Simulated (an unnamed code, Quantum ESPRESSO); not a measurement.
# Charging Re(0001), 4 layers, part 2 of 6

Aim: potential against charge for Re(0001), 4 layers facing a metal electrode, and the capacitance that follows.

Quantum ESPRESSO 7.5; plane-wave DFT, PBE, GBRV ultrasoft pseudopotentials; geometry by the unnamed code with PAW datasets.

So far. Step 2 (Geometry from the unnamed code): The relaxation lowers the energy by 22 meV an atom. Held were the atoms numbered 1 and 2; the forces quoted are those on the free ones.

## (3) SCF with pw.x: charge -0.0198 e

ESM with bc3 puts vacuum below and a metal electrode at the cell's upper end, z = c/2, which holds the counter charge and sets the zero of potential. tot_charge counts missing electrons, so a negative value adds electrons. The energies and forces that the log prints for charged cells are not used here.

Level of this step: plane-wave DFT, PBE, GBRV ultrasoft pseudopotentials (Quantum ESPRESSO 7.5).

File q0.in:

```
&control
  prefix = 'q0'
  outdir = './out'
  pseudo_dir = './pseudo'
  calculation = 'scf'
  tprnfor = .true.
/
&system
  ibrav = 0
  nat = 4
  ntyp = 1
  ecutwfc = 40
  ecutrho = 200
  occupations = 'smearing'
  smearing = 'mv'
  degauss = 0.02
  assume_isolated = 'esm'
  esm_bc = 'bc3'
  tot_charge = -0.0198
/
&electrons
  conv_thr = 1e-08
  mixing_beta = 0.4
  electron_maxstep = 120
  mixing_mode = 'local-TF'
/
ATOMIC_SPECIES
  Re  186.2070  re_pbe_v1.2.uspp.F.UPF
CELL_PARAMETERS angstrom
  2.75999999997399 0.00000000000000 0.00000000000000
  1.37999999998699 2.39023011442253 0.00000000000000
  0.00000000000000 0.00000000000000 21.68610000000000
ATOMIC_POSITIONS crystal
  Re  0.666666666667 0.666666666667 -0.130549477470
  Re  0.000000000000 0.000000000000 -0.027778578170
  Re  0.666666666667 0.666666666667 0.079191880229
  Re  -0.000000000000 -0.000000000000 0.176661964270
K_POINTS automatic
  12 12 1 0 0 0
```

The run is started by

```console
> OMP_NUM_THREADS=1 mpirun -n 4 pw.x -nk 4 -in q0.in > q0.out
```

Output:

```text
Program PWSCF v.7.5 starts
[citation notice left out]

     Parallel version (MPI & OpenMP), running on       4 processor cores
     Number of MPI processes:                 4
     Threads/MPI process:                     1

     MPI processes distributed on     1 nodes
[...]
Current dimensions of program PWSCF are:
     Max number of different atomic species (ntypx) = 10
     Max number of k-points (npk) =  40000
     Max angular momentum in pseudopotentials (lmaxx) =  4
     Message from routine setup:
     using ibrav=0 with symmetry is DISCOURAGED, use correct ibrav instead

     K-points division:     npool     =       4
     Subspace diagonalization in iterative solution of the eigenvalue problem:
     a serial algorithm will be used

     G-vector sticks info
     --------------------
     sticks:   dense  smooth     PW     G-vecs:    dense   smooth      PW
     Sum         379     301     97                46103    33093    6119

     Using Slab Decomposition

     bravais-lattice index     =            0
     lattice parameter (alat)  =       5.2156  a.u.
     unit-cell volume          =     965.4435 (a.u.)^3
     number of atoms/cell      =            4
     number of atomic types    =            1
     number of electrons       =        60.02
     number of Kohn-Sham states=           36
     kinetic-energy cutoff     =      40.0000  Ry
     charge density cutoff     =     200.0000  Ry
     scf convergence threshold =      1.0E-08
     mixing beta               =       0.4000
     number of iterations used =            8  local-TF  mixing
     Exchange-correlation= SLA  PW   PBE  PBE
                           (   1   4   3   4   0   0   0)

     Effective Screening Medium Method
     =================================
     Boundary Conditions: Vacuum-Slab-Metal
     total charge in unit cell        =  -0.0198
     grid points for fit at edges     =        4

     celldm(1)=   5.215644  celldm(2)=   0.000000  celldm(3)=   0.000000
     celldm(4)=   0.000000  celldm(5)=   0.000000  celldm(6)=   0.000000

     crystal axes: (cart. coord. in units of alat)
               a(1) = (   1.000000   0.000000   0.000000 )
               a(2) = (   0.500000   0.866025   0.000000 )
               a(3) = (   0.000000   0.000000   7.857283 )

     reciprocal axes: (cart. coord. in units 2 pi/alat)
               b(1) = (  1.000000 -0.577350  0.000000 )
               b(2) = (  0.000000  1.154701  0.000000 )
               b(3) = (  0.000000  0.000000  0.127270 )

     PseudoPot. # 1 for Re read from file:
     ./pseudo/re_pbe_v1.2.uspp.F.UPF
     Pseudo is Ultrasoft + core correction, Zval = 15.0
     Generated by new atomic code, or converted to UPF format
     Using radial grid of  981 points,  8 beta functions with:
                l(1) =   0
                l(2) =   0
                l(3) =   1
                l(4) =   1
                l(5) =   2
                l(6) =   2
                l(7) =   3
                l(8) =   3
     Q(r) pseudized with  8 coefficients,  rinner =    1.150   1.150   1.150
                                                       1.150   1.150   1.150
                                                       1.150

     atomic species   valence    mass     pseudopotential
     Re               15.00   186.20700     Re( 1.00)

      6 Sym. Ops. (no inversion) found

   Cartesian axes

     site n.     atom                  positions (alat units)
         1        Re     tau(   1) = (   1.0000000   0.5773503  -1.0257641  )
         2        Re     tau(   2) = (   0.0000000   0.0000000  -0.2182641  )
         3        Re     tau(   3) = (   1.0000000   0.5773503   0.6222330  )
         4        Re     tau(   4) = (   0.0000000   0.0000000   1.3880830  )

     number of k points=    19  Marzari-Vanderbilt smearing, width (Ry)=  0.0200
                       cart. coord. in units 2pi/alat
        k(    1) = (   0.0000000   0.0000000   0.0000000), wk =   0.0138889
        k(    2) = (   0.0000000   0.0962250   0.0000000), wk =   0.0833333
        k(    3) = (   0.0000000   0.1924501   0.0000000), wk =   0.0833333
        k(    4) = (   0.0000000   0.2886751   0.0000000), wk =   0.0833333
        k(    5) = (   0.0000000   0.3849002   0.0000000), wk =   0.0833333
        k(    6) = (   0.0000000   0.4811252   0.0000000), wk =   0.0833333
        k(    7) = (   0.0000000  -0.5773503   0.0000000), wk =   0.0416667
        k(    8) = (   0.0833333   0.1443376   0.0000000), wk =   0.0833333
        k(    9) = (   0.0833333   0.2405626   0.0000000), wk =   0.1666667
        k(   10) = (   0.0833333   0.3367877   0.0000000), wk =   0.1666667
[...]
k(   19) = (   0.3333333  -0.5773503   0.0000000), wk =   0.0277778

     Dense  grid:    46103 G-vectors     FFT dimensions: (  24,  24, 192)

     Smooth grid:    33093 G-vectors     FFT dimensions: (  24,  24, 180)

     Initial potential from superposition of free atoms

     starting charge      57.9998, renormalised to      60.0198

     negative rho (up, down):  5.248E-01 0.000E+00
     Starting wfcs are   52 randomized atomic wfcs

     Self-consistent Calculation

     iteration #  1     ecut=    40.00 Ry     beta= 0.40
     Davidson diagonalization with overlap
     ethr =  1.00E-02,  avg # of iterations =  1.6

     negative rho (up, down):  5.268E-01 0.000E+00

     total energy              =    -762.39908226 Ry
     estimated scf accuracy    <       4.93522828 Ry

     iteration #  2     ecut=    40.00 Ry     beta= 0.40
[...]
negative rho (up, down):  5.298E-01 0.000E+00

[...]
total energy              =    -762.38226649 Ry
     estimated scf accuracy    <       0.79937770 Ry

     iteration #  3     ecut=    40.00 Ry     beta= 0.40
[...]
negative rho (up, down):  5.403E-01 0.000E+00

[...]
total energy              =    -762.33300939 Ry
     estimated scf accuracy    <       0.14340683 Ry

     iteration #  4     ecut=    40.00 Ry     beta= 0.40
[...]
negative rho (up, down):  5.393E-01 0.000E+00

[...]
total energy              =    -762.43154876 Ry
     estimated scf accuracy    <       0.06845182 Ry

[...]
estimated scf accuracy    <       0.00956383 Ry

     iteration #  8     ecut=    40.00 Ry     beta= 0.40
[...]
negative rho (up, down):  5.324E-01 0.000E+00

[...]
total energy              =    -762.46423099 Ry
     estimated scf accuracy    <       0.00686281 Ry

     iteration #  9     ecut=    40.00 Ry     beta= 0.40
[...]
negative rho (up, down):  5.297E-01 0.000E+00

[...]
total energy              =    -762.46755598 Ry
     estimated scf accuracy    <       0.00044641 Ry

     iteration # 10     ecut=    40.00 Ry     beta= 0.40
[...]
c_bands:  1 eigenvalues not converged
[...]
negative rho (up, down):  5.300E-01 0.000E+00

[...]
total energy              =    -762.46721714 Ry
     estimated scf accuracy    <       0.00212065 Ry

     iteration # 11     ecut=    40.00 Ry     beta= 0.40
[...]
negative rho (up, down):  5.302E-01 0.000E+00

[...]
total energy              =    -762.46733345 Ry
     estimated scf accuracy    <       0.00071851 Ry

     iteration # 12     ecut=    40.00 Ry     beta= 0.40
[...]
negative rho (up, down):  5.296E-01 0.000E+00

[...]
total energy              =    -762.46877121 Ry
     estimated scf accuracy    <       0.00002755 Ry

     iteration # 13     ecut=    40.00 Ry     beta= 0.40
[...]
negative rho (up, down):  5.295E-01 0.000E+00

[...]
total energy              =    -762.46881975 Ry
     estimated scf accuracy    <       0.00007171 Ry

     iteration # 14     ecut=    40.00 Ry     beta= 0.40
[...]
negative rho (up, down):  5.294E-01 0.000E+00

[...]
total energy              =    -762.46870428 Ry
     estimated scf accuracy    <       0.00004995 Ry

[...]
iteration # 17     ecut=    40.00 Ry     beta= 0.40
[...]
negative rho (up, down):  5.294E-01 0.000E+00

[...]
total energy              =    -762.46861212 Ry
     estimated scf accuracy    <       0.00000166 Ry

     iteration # 18     ecut=    40.00 Ry     beta= 0.40
[...]
negative rho (up, down):  5.293E-01 0.000E+00

[...]
total energy              =    -762.46853820 Ry
     estimated scf accuracy    <       0.00000112 Ry

     iteration # 19     ecut=    40.00 Ry     beta= 0.40
[...]
negative rho (up, down):  5.294E-01 0.000E+00

[...]
total energy              =    -762.46852501 Ry
     estimated scf accuracy    <       0.00000021 Ry

     iteration # 20     ecut=    40.00 Ry     beta= 0.40
[...]
negative rho (up, down):  5.294E-01 0.000E+00

[...]
total energy              =    -762.46855037 Ry
     estimated scf accuracy    <       0.00000009 Ry

     iteration # 21     ecut=    40.00 Ry     beta= 0.40
[...]
negative rho (up, down):  5.294E-01 0.000E+00

[...]
total energy              =    -762.46852379 Ry
     estimated scf accuracy    <       0.00000005 Ry

     iteration # 22     ecut=    40.00 Ry     beta= 0.40
[...]
negative rho (up, down):  5.294E-01 0.000E+00

[...]
total energy              =    -762.46852937 Ry
     estimated scf accuracy    <       0.00000004 Ry

     iteration # 23     ecut=    40.00 Ry     beta= 0.40
[...]
negative rho (up, down):  5.294E-01 0.000E+00

[...]
total energy              =    -762.46852668 Ry
     estimated scf accuracy    <       0.00000003 Ry

     iteration # 24     ecut=    40.00 Ry     beta= 0.40
[...]
negative rho (up, down):  5.294E-01 0.000E+00

[...]
End of self-consistent calculation

          k = 0.0000 0.0000 0.0000 (  4091 PWs)   bands (ev):

   -82.1365 -82.0454 -82.0237 -81.8929 -44.4546 -44.2020 -43.7214 -43.5069
   -43.5069 -43.4123 -43.4123 -43.4022 -43.3455 -43.3455 -43.2268 -43.2268
   -11.4796 -10.1661  -8.8857  -8.7121  -4.4497  -4.1861  -3.8651  -3.8651
    -3.7494  -3.7494  -3.7329  -3.3248  -3.3248  -3.1047  -3.1047  -2.5488
    -1.6207  -1.3172  -1.3172  -0.3104

          k = 0.0000 0.0962 0.0000 (  4119 PWs)   bands (ev):

   -82.1307 -82.0407 -82.0183 -81.8890 -44.4335 -44.1934 -43.7392 -43.5620
   -43.5240 -43.4846 -43.4290 -43.4196 -43.3769 -43.3582 -43.2791 -43.2385
   -11.2002  -9.8917  -8.5941  -8.4316  -4.7483  -4.3460  -4.1642  -4.0123
    -3.6422  -3.5351  -3.5336  -3.4113  -3.3231  -3.1156  -2.8910  -2.5608
    -2.2234  -1.4418  -1.4155  -0.4004

          k = 0.0000 0.1925 0.0000 (  4151 PWs)   bands (ev):

   -82.1151 -82.0283 -82.0032 -81.8784 -44.3750 -44.1777 -43.8262 -43.7060
   -43.6118 -43.5705 -43.5482 -43.4739 -43.4647 -43.3932 -43.3599 -43.2708
   -10.4316  -9.1693  -7.8388  -7.7172  -5.4082  -4.8794  -4.7028  -4.3033
    -4.1394  -3.4630  -3.3619  -3.1010  -2.9765  -2.9739  -2.6016  -2.5824
    -2.2892  -1.4831  -1.4441  -0.5312

          k = 0.0000 0.2887 0.0000 (  4115 PWs)   bands (ev):

   -82.0934 -82.0117 -81.9820 -81.8641 -44.2967 -44.1961 -44.0102 -43.8927
   -43.7799 -43.6769 -43.6326 -43.5854 -43.5339 -43.4408 -43.4033 -43.3151
    -9.4137  -8.3750  -7.2246  -7.1378  -5.9873  -5.3180  -5.2289  -4.5907
    -4.2240  -3.7819  -3.4574  -3.2781  -3.0177  -2.4892  -1.8852  -1.7417
    -1.2924  -1.1776  -0.7413  -0.2921

          k = 0.0000 0.3849 0.0000 (  4147 PWs)   bands (ev):

   -82.0715 -81.9957 -81.9602 -81.8501 -44.3053 -44.2607 -44.1867 -44.0757
   -43.9128 -43.7687 -43.6935 -43.6277 -43.5928 -43.4884 -43.4535 -43.3597
    -8.6147  -8.0571  -7.4388  -7.2201  -6.3271  -5.9265  -5.4674  -4.0438
    -3.7445  -3.5588  -3.3201  -3.1066  -2.6210  -2.3973  -0.7944  -0.7460
    -0.5006  -0.0014   0.4549   0.5978

          k = 0.0000 0.4811 0.0000 (  4147 PWs)   bands (ev):

   -82.0552 -81.9842 -81.9438 -81.8400 -44.4288 -44.3797 -44.2488 -44.2026
   -43.9372 -43.7689 -43.7375 -43.6535 -43.6352 -43.5232 -43.5062 -43.3924
    -8.3839  -8.1289  -7.8055  -7.3947  -6.5910  -6.3578  -5.5493  -4.1801
    -3.5637  -3.2228  -2.8933  -2.4861  -1.9144  -1.1347  -0.3878   0.0700
     0.7969   1.1183   1.4169   1.6523

[...]
the Fermi energy is    -2.2694 ev

!    total energy              =    -762.46851700 Ry
     estimated scf accuracy    <          6.6E-09 Ry
     smearing contrib. (-TS)   =       0.00329317 Ry
     internal energy E=F+TS    =    -762.47181017 Ry

     The total energy is F=E-TS. E is the sum of the following terms:
     one-electron contribution =  -64350.92947266 Ry
     hartree contribution      =   32158.29314754 Ry
     xc contribution           =    -210.09978368 Ry
     ewald contribution        =   31640.26429862 Ry

     convergence has been achieved in  24 iterations

     negative rho (up, down):  5.294E-01 0.000E+00

     Forces acting on atoms (cartesian axes, Ry/au):

     atom    1 type  1   force =     0.00000000    0.00000000    0.04678993
     atom    2 type  1   force =     0.00000000    0.00000000   -0.04518475
     atom    3 type  1   force =     0.00000000    0.00000000   -0.00226438
     atom    4 type  1   force =     0.00000000    0.00000000    0.00080543

     Total force =     0.065090     Total SCF correction =     0.000231

[...]
=------------------------------------------------------------------------------=
   JOB DONE.
=------------------------------------------------------------------------------=
[...]
```

Read from the output:

| Property | Result |
| --- | --- |
| Fermi energy | -2.269 eV |
| vacuum line at the lower end of the cell, over the Fermi level | 5.159 eV |
| slope of the potential above | -0.5428 eV/Å |
| vacuum line at the upper end of the cell, over the Fermi level | 2.270 eV |

The potential energy, planar mean oscillates, so the rows of the table below give means over windows of 2.26 Å about each position, cut where the curve ends. Its maxima inside the range that stand out by 2 % of the span (Å: eV): -1.7: -1.99, 0.6: -1.32, 2.8: -3.28, 6.2: 4.52. Its minima: -2.7: -14.3, -0.8: -14.6, 1.8: -14.5, 3.7: -14.3.

Electrostatic potential energy of an electron; zero at the Fermi level. The potential energy, planar mean by z; means over each step:

```csv
z (Å),"potential energy, planar mean (eV)"
-9.71,5.16
-7.45,5.16
-5.19,4.54
-2.93,-9.09
-0.67,-9.57
1.59,-9.55
3.85,-9.32
6.11,3.97
8.37,3.61
10.63,2.67
```

The run needed 24 iterations to bring the estimated error under 1e-08 Ry.

Inside the slab this potential holds the local part of the pseudopotentials, which can be repulsive at the nuclei; only its value in the vacuum has a meaning of its own.

Gauss's law asks for a slope of 180.95 q/A = -0.543 eV/Å in the gap; the run gives -0.543.

## (4) SCF with pw.x: charge -0.0099 e

The charge is stepped; where the run before has converged, its density is the start.

q1.in, as its differences from the input of step 3:

```diff
@@ -1,3 +1,3 @@
 &control
-  prefix = 'q0'
+  prefix = 'q1'
   outdir = './out'
@@ -18,3 +18,3 @@
   esm_bc = 'bc3'
-  tot_charge = -0.0198
+  tot_charge = -0.0099
 /
@@ -25,2 +25,3 @@
   mixing_mode = 'local-TF'
+  startingpot = 'file'
 /
```

The run is started by

```console
> cp -r out/q0.save out/q1.save
> OMP_NUM_THREADS=1 mpirun -n 4 pw.x -nk 4 -in q1.in > q1.out
```

Output:

```text
[banner, memory and clock lines left out]
Program PWSCF v.7.5 starts
[...]
Message from routine setup:
[...]
number of electrons       =        60.01
     number of Kohn-Sham states=           36
     kinetic-energy cutoff     =      40.0000  Ry
     charge density cutoff     =     200.0000  Ry
[...]
number of k points=    19  Marzari-Vanderbilt smearing, width (Ry)=  0.0200
[...]
Dense  grid:    46103 G-vectors     FFT dimensions: (  24,  24, 192)
[...]
The initial density is read from file :
[...]
negative rho (up, down):  5.293E-01 0.000E+00
     Starting wfcs are   52 randomized atomic wfcs
[...]
negative rho (up, down):  5.287E-01 0.000E+00
[...]
estimated scf accuracy    <       1.40203112 Ry
[...]
negative rho (up, down):  5.290E-01 0.000E+00
[...]
estimated scf accuracy    <       0.07897157 Ry
[...]
negative rho (up, down):  5.291E-01 0.000E+00
[...]
estimated scf accuracy    <       0.00333396 Ry
[...]
negative rho (up, down):  5.292E-01 0.000E+00
[...]
estimated scf accuracy    <       0.01049846 Ry
[...]
negative rho (up, down):  5.291E-01 0.000E+00
[...]
estimated scf accuracy    <       0.00366403 Ry
[...]
negative rho (up, down):  5.291E-01 0.000E+00
[...]
estimated scf accuracy    <       0.00132252 Ry
[...]
negative rho (up, down):  5.290E-01 0.000E+00
[...]
estimated scf accuracy    <       0.00091188 Ry
[...]
negative rho (up, down):  5.290E-01 0.000E+00
[...]
estimated scf accuracy    <       0.00109359 Ry
[...]
negative rho (up, down):  5.290E-01 0.000E+00
[...]
estimated scf accuracy    <       0.00046389 Ry
[...]
negative rho (up, down):  5.291E-01 0.000E+00
[...]
estimated scf accuracy    <       0.00015036 Ry
[...]
negative rho (up, down):  5.291E-01 0.000E+00
[...]
estimated scf accuracy    <       0.00004318 Ry
[...]
negative rho (up, down):  5.291E-01 0.000E+00
[...]
estimated scf accuracy    <       0.00006046 Ry
[...]
negative rho (up, down):  5.293E-01 0.000E+00
[...]
estimated scf accuracy    <       0.00001056 Ry
[...]
negative rho (up, down):  5.292E-01 0.000E+00
[...]
estimated scf accuracy    <       0.00000912 Ry
[...]
negative rho (up, down):  5.293E-01 0.000E+00
[...]
estimated scf accuracy    <       0.00000813 Ry
[...]
negative rho (up, down):  5.293E-01 0.000E+00
[...]
estimated scf accuracy    <       0.00000137 Ry
[...]
negative rho (up, down):  5.293E-01 0.000E+00
[...]
estimated scf accuracy    <       0.00000154 Ry
[...]
negative rho (up, down):  5.293E-01 0.000E+00
[...]
estimated scf accuracy    <       0.00000077 Ry
[...]
negative rho (up, down):  5.293E-01 0.000E+00
[...]
estimated scf accuracy    <       0.00000022 Ry
[...]
negative rho (up, down):  5.293E-01 0.000E+00
[...]
estimated scf accuracy    <       0.00000024 Ry
[...]
negative rho (up, down):  5.293E-01 0.000E+00
[...]
estimated scf accuracy    <       0.00000005 Ry
[...]
negative rho (up, down):  5.293E-01 0.000E+00
[...]
estimated scf accuracy    <       0.00000003 Ry
[...]
negative rho (up, down):  5.294E-01 0.000E+00
[...]
the Fermi energy is    -3.6220 ev
!    total energy              =    -762.46631152 Ry
     estimated scf accuracy    <          5.9E-09 Ry
     smearing contrib. (-TS)   =       0.00325598 Ry
     internal energy E=F+TS    =    -762.46956750 Ry
[...]
one-electron contribution =  -64344.94670011 Ry
     hartree contribution      =   32152.30903709 Ry
     xc contribution           =    -210.09620309 Ry
     ewald contribution        =   31640.26429862 Ry
     convergence has been achieved in  23 iterations
     negative rho (up, down):  5.294E-01 0.000E+00
[...]
Total force =     0.064845     Total SCF correction =     0.000408
[...]
```

Hardware: 4 MPI ranks.

This step gave:

```
Fermi energy                                                   : -3.622 eV
vacuum line at the lower end of the cell, over the Fermi level : 5.160 eV
slope of the potential above                                   : -0.2714 eV/Å
vacuum line at the upper end of the cell, over the Fermi level : 3.622 eV
```

The electrode's potential over the Fermi level goes from 2.270 to 3.622 eV, the far face's from 5.159 to 5.160 eV.

(Continued in part 3 of 6.)

[Logs are printed without paths, hosts, clocks, repeated set-up lines and the standing remarks that a program may print on its own settings, such as how far it seeks lower states.]

[Hosts, paths, dates, database ids (printed as entryN), source tags and the programs' standing remarks are cut or masked in the printed files.]

[Maps of the electrostatic potential energy from the unnamed code leave out the sawtooth potential of an applied field or a dipole correction, so their vacuum need not be flat; planar profiles and work functions include it.]
